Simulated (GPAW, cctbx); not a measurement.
# BaHg: deformation density and structure factors from DFT

Question: by how much does bonding change the X-ray structure factors of BaHg, how firmly does DFT give the change, and what does a routine refinement make of it?

The structure was built from the caesium chloride structure type, with a starting volume within about 10 % of a database entry's, and then relaxed; it need not be the stable form. All numbers below are calculated.

### 1. Find the equilibrium geometry

The density hangs on the geometry, so cell and atoms are relaxed first, with the symmetry held. The cutoff is set higher than for the density because stress converges slowly with plane waves.

Settings: GPAW 26.7.0, PBE, 570 eV, 5×5×5 k-points, Fermi–Dirac width 0.1 eV, BFGS to 0.03 eV/Å.

```text
cell
1.0
     4.316178471    0.000000000    0.000000000
     0.000000000    4.316178471    0.000000000
     0.000000000    0.000000000    4.316178471
Ba Hg
1 1
Direct
0.000000000 0.000000000 0.000000000
0.500000000 0.500000000 0.500000000
```

```console
$ OMP_NUM_THREADS=1 mpirun -n 4 gpaw python run.py > gpaw.log
```

```text
BFGS:    0       -3.845184        0.317060
BFGS:    1       -3.849237        0.285918
BFGS:    2       -3.864971        0.034645
BFGS:    3       -3.865237        0.002149
cell  4.2273 4.2273 4.2273  90.00 90.00 90.00
volume 75.541 A^3, largest force 0.000 eV/A, largest stress 0.01 GPa
```

After 3 steps the volume has changed by -6.1 % and the energy by -0.020 eV; the largest stress left is 0.01 GPa. It took 24 s on 4 cores of Arm Neoverse N1 (shared host), peak memory 0.72 GiB.

Relaxed structure: Pm-3m (no. 221), a = 4.2273 Å, b = 4.2273 Å, c = 4.2273 Å, α = 90.00°, β = 90.00°, γ = 90.00°.

```csv
atom,mult.,x,y,z
Hg1,1,1/2,1/2,1/2
Ba1,1,0,0,0
```

### 2. The all-electron density

X-rays see the whole electron density, so the PAW density is rebuilt with its core regions. Subtracting spherical free atoms from the same code cancels the cores and leaves the deformation density Δρ, the part due to bonding.

Settings: PBE, 450 eV, 6×6×6 k-points, Fermi–Dirac width 0.1 eV; primitive cell of 2 atoms.

```console
$ OMP_NUM_THREADS=1 mpirun -n 4 gpaw python run.py > gpaw.log
```

```text
|iter:   1|       0s |   -4.048244 | +0.06 |       |
|iter:   2|       1s |   -4.026653 | -1.82 | -1.38 |
|iter:   3|       1s |   -3.849191 | -1.77 | -1.43 |
...
|iter:  10|       5s |   -3.855990c| -7.17 | -5.04c|
|iter:  11|       5s |   -3.855990c| -7.36 | -5.59c|
|iter:  12|       6s |   -3.855990c| -8.05c| -6.16c|
```

```text
grid (42, 42, 42)  electrons 136.000  moved by bonding 0.305 e
deformation density beyond 0.5 A of the nuclei: max 0.018, min -0.041 e/A^3
atom        x       y       z   Voronoi charge  moment
Hg1    0.5000  0.5000  0.5000     -0.001       0.00
Ba2    0.0000  0.0000  0.0000      0.001       0.00
mean inner potential of superposed free atoms 17.681 V
total magnetic moment 0.000 muB
```

Deformation density in a plane through the shortest contact of the Hg atom at the origin, in 0.01 e/Å³ (clipped at ±99); x from -1.6 to 5.3 Å, y from 2.4 down to -2.4 Å:

```text
  0   1   1   0   0   1   2   1   0  -1   0   0   1  -1  -3  -2
  1   1   1   0   0   1   0   0  -1  -1  -1   0   1   1   1   1
  1   1   1   1   1   1   0   0  -1  -1  -1   0   0   1   1   1
  1   1   0  -1   0   1   1   0  -1  -1   0   1   1   1   0   0
  1   1  -3  -2  -3  -3   1   0   0   0   1   0   0   2   0   0
  1  -1  -2  -2  -4  -2  -1   1   0   1   0  -1  -1   0   1   0
  1  -1  -3   .   .  -3  -1   1   1   2  -2   .   .  -2   2   1
  1  -1  -2  -4  -2  -2  -1   1   0   1   0  -1  -1   0   1   0
  1   1  -3  -3  -2  -3   1   1   0   0   2   0   0   1   0   0
  0   1   1   0  -1   1   1   1   0   0   1   1   1   0  -1  -1
  0   0   1   1   1   1   1   1   1   1   1   0   0  -1  -1  -1
  0   0   1   0   0   1   1   1   1   1   1   1   0  -1  -1  -1
  1   2   1   0   0   1   1   0  -2  -3  -1   1   0   0  -1   0
```

Atoms in or within 0.15 Å of the plane: Hg (0.0, 0.0), Ba (3.7, 0.0) Å. Dots mark points within about 0.45 Å of a nucleus; large values next to them are atomic features.

Hardly any net charge crosses the Voronoi midplanes, which need not mean no transfer: free-atom tails already reach into the neighbours' cells. Along the shortest contact from the Hg atom at the map's origin, Hg–Ba at 3.66 Å, Δρ is +0.01 e/Å³ at the midpoint: little piles up between the atoms, as is usual in a metallic crystal, which this run finds. Point values carry grid noise of about 0.01 e/Å³. The run needed 12 iterations, 12 s.

### 3. From the density to structure factors

The Fourier components of Δρ, added to those of the free atoms, give the static X-ray structure factors; the Mott–Bethe relation turns them into the Fourier components V of the potential that fast electrons feel.

```text
static structure factors of the conventional cell: F in electrons, V (Mott-Bethe) in volts
   h  k  l      d  |F| table  |F| free   |F| DFT   change   |V| free  |V| DFT  change %
   0  1  0  4.2273    24.809    24.730    24.637   -0.093     0.791    0.690    -12.8
   0  1  1  2.9892   117.489   117.483   117.384   -0.099    10.039   10.093      0.5
   1  1  1  2.4406    23.375    23.346    23.184   -0.162     0.236    0.295     24.7
   0  2  0  2.1137   107.343   107.337   107.218   -0.119     7.770    7.802      0.4
   0  2  1  1.8905    22.297    22.204    22.210    0.006     0.389    0.388     -0.3
   1  2  1  1.7258   100.114   100.068   100.043   -0.025     6.493    6.498      0.1
   0  2  2  1.4946    94.528    94.458    94.459    0.001     5.630    5.630     -0.0
   1  2  2  1.4091    20.465    20.384    20.426    0.042     0.436    0.431     -1.2
   0  3  0  1.4091    20.465    20.384    20.428    0.044     0.436    0.430     -1.2
   0  3  1  1.3368    89.981    89.915    89.917    0.002     4.997    4.997     -0.0
   1  3  1  1.2746    19.666    19.626    19.654    0.028     0.431    0.428     -0.6
   2  2  2  1.2203    86.147    86.104    86.118    0.013     4.508    4.507     -0.0
   0  3  2  1.1724    18.961    18.957    18.969    0.012     0.421    0.420     -0.2
   1  3  2  1.1298    82.837    82.822    82.835    0.013     4.119    4.118     -0.0
```

The largest X-ray change is -0.16 e on 111, 0.7 % of |F|. For electrons V goes as (Z − F)/g², so a change of F counts against Z − F, which is small at low angle and wherever the atoms' terms cancel: |V| of 111 moves by +24.7 % (0.24 to 0.29 V) against -0.7 % in |F|. The tabulated Hartree–Fock atoms differ from the free DFT atoms by up to 0.09 e, so the choice of reference atom matters too.

### 4. The functional ladder

The same geometry is run with other functionals, to see whether the bonding signal is larger than the spread between approximations. Free atoms are LDA for LDA and PBE otherwise; meta-GGAs and hybrids keep PBE cores. Any other changed setting is in the row's label.

| run | ΔF 111 (e) | ΔF 020 (e) | ΔF 011 (e) | q(Hg) (e) | moved (e) | time |
| --- | --- | --- | --- | --- | --- | --- |
| PBE | -0.162 | -0.119 | -0.099 | -0.001 | 0.305 | 12 s |
| LDA | -0.161 | -0.124 | -0.099 | -0.010 | 0.303 | 10 s |
| revPBE | -0.164 | -0.112 | -0.091 | -0.004 | 0.314 | 11 s |
| r2SCAN | -0.159 | -0.119 | -0.093 | -0.053 | 0.331 | 24 s |
| PBE 300 eV | -0.169 | -0.130 | -0.103 | -0.004 | 0.284 | 9.1 s |
| PBE 650 eV | -0.162 | -0.119 | -0.099 | -0.001 | 0.310 | 15 s |
| PBE 2×2×2 | -0.187 | -0.121 | -0.100 | -0.051 | 0.321 | 13 s |
| PBE 1×1×1 (unsound) | +0.221 | +0.286 | -0.144 | +0.655 | 0.830 | 7.9 s |

At the base's settings ΔF(111) spans -0.164 to -0.159 e, a spread of 3 % of the PBE value; over the three listed reflections the spread is at most 10 %, so sign and size hold across the functionals. The run marked unsound (k-mesh far too coarse) misses ΔF(111) by 0.383 e. Times are from shared hosts.

### 5. What a spherical-atom refinement makes of it

Routine crystallography fits spherical atoms. To see the bias, intensities are simulated from tabulated atoms plus the DFT change ΔF, so that bonding alone can misfit (3430 reflections of the full sphere, merged to the counts below, to 0.45 Å, 1.5 % proportional noise plus counting noise, assumed isotropic U as listed, Δρ smeared by the mean U) and refined with cctbx over different ranges.

```
                    range  data      R1  GooF  U Hg1 (true 0.0053)  U Ba1 (true 0.0061)  largest shift (Å)  Δρ max, min (e/Å³)
                 all data   120  0.0021  0.93               0.0053               0.0061             0.0000         0.22, -0.27
 low resolution, d > 0.84    26  0.0024  1.10               0.0053               0.0061             0.0000         0.16, -0.17
     high order, d < 0.75    87  0.0020  0.89               0.0053               0.0061             0.0000         0.21, -0.18
occupancies free, d > 0.7    41  0.0023  1.04               0.0053               0.0061             0.0000         0.21, -0.13
```

With all data GooF is 0.93, so at this noise the bonding hardly shows; the top residual peak, near noise level, lies 1.71 Å from Hg and 1.95 Å from Ba. No U is off by more than 3 s.u. at low resolution. Symmetry fixes every coordinate, so the shifts are zero by construction. With Hg1 held at 1 and the scale free, the other occupancies refine to Ba1 1.001(0.001), within three s.u. of full.

### 6. Answer

Bonding moves 0.30 e in the primitive cell of BaHg and changes the structure factors of the conventional cell in the table above by at most 0.16 e (111, 0.7 %). The shortest bond, Hg–Ba, has Δρ = +0.01 e/Å³ at its midpoint, with no localised bond charge. At the base's settings ΔF(111) spans -0.164 to -0.159 e, a spread of 3 % of the PBE value; over the three listed reflections the spread is at most 10 %, so sign and size hold across the functionals. With all data GooF is 0.93, so at this noise the bonding hardly shows. Limits: static density, frozen cores, no spin–orbit coupling.

[Outputs are excerpts: Python notices, other lines and further rows are left out; steps that failed or that the build refused (PBEsol, TPSS) are not shown.]

[Logs are printed without paths, hosts, clocks, repeated set-up lines and the standing remarks that a program may print on its own settings, such as how far it seeks lower states.]
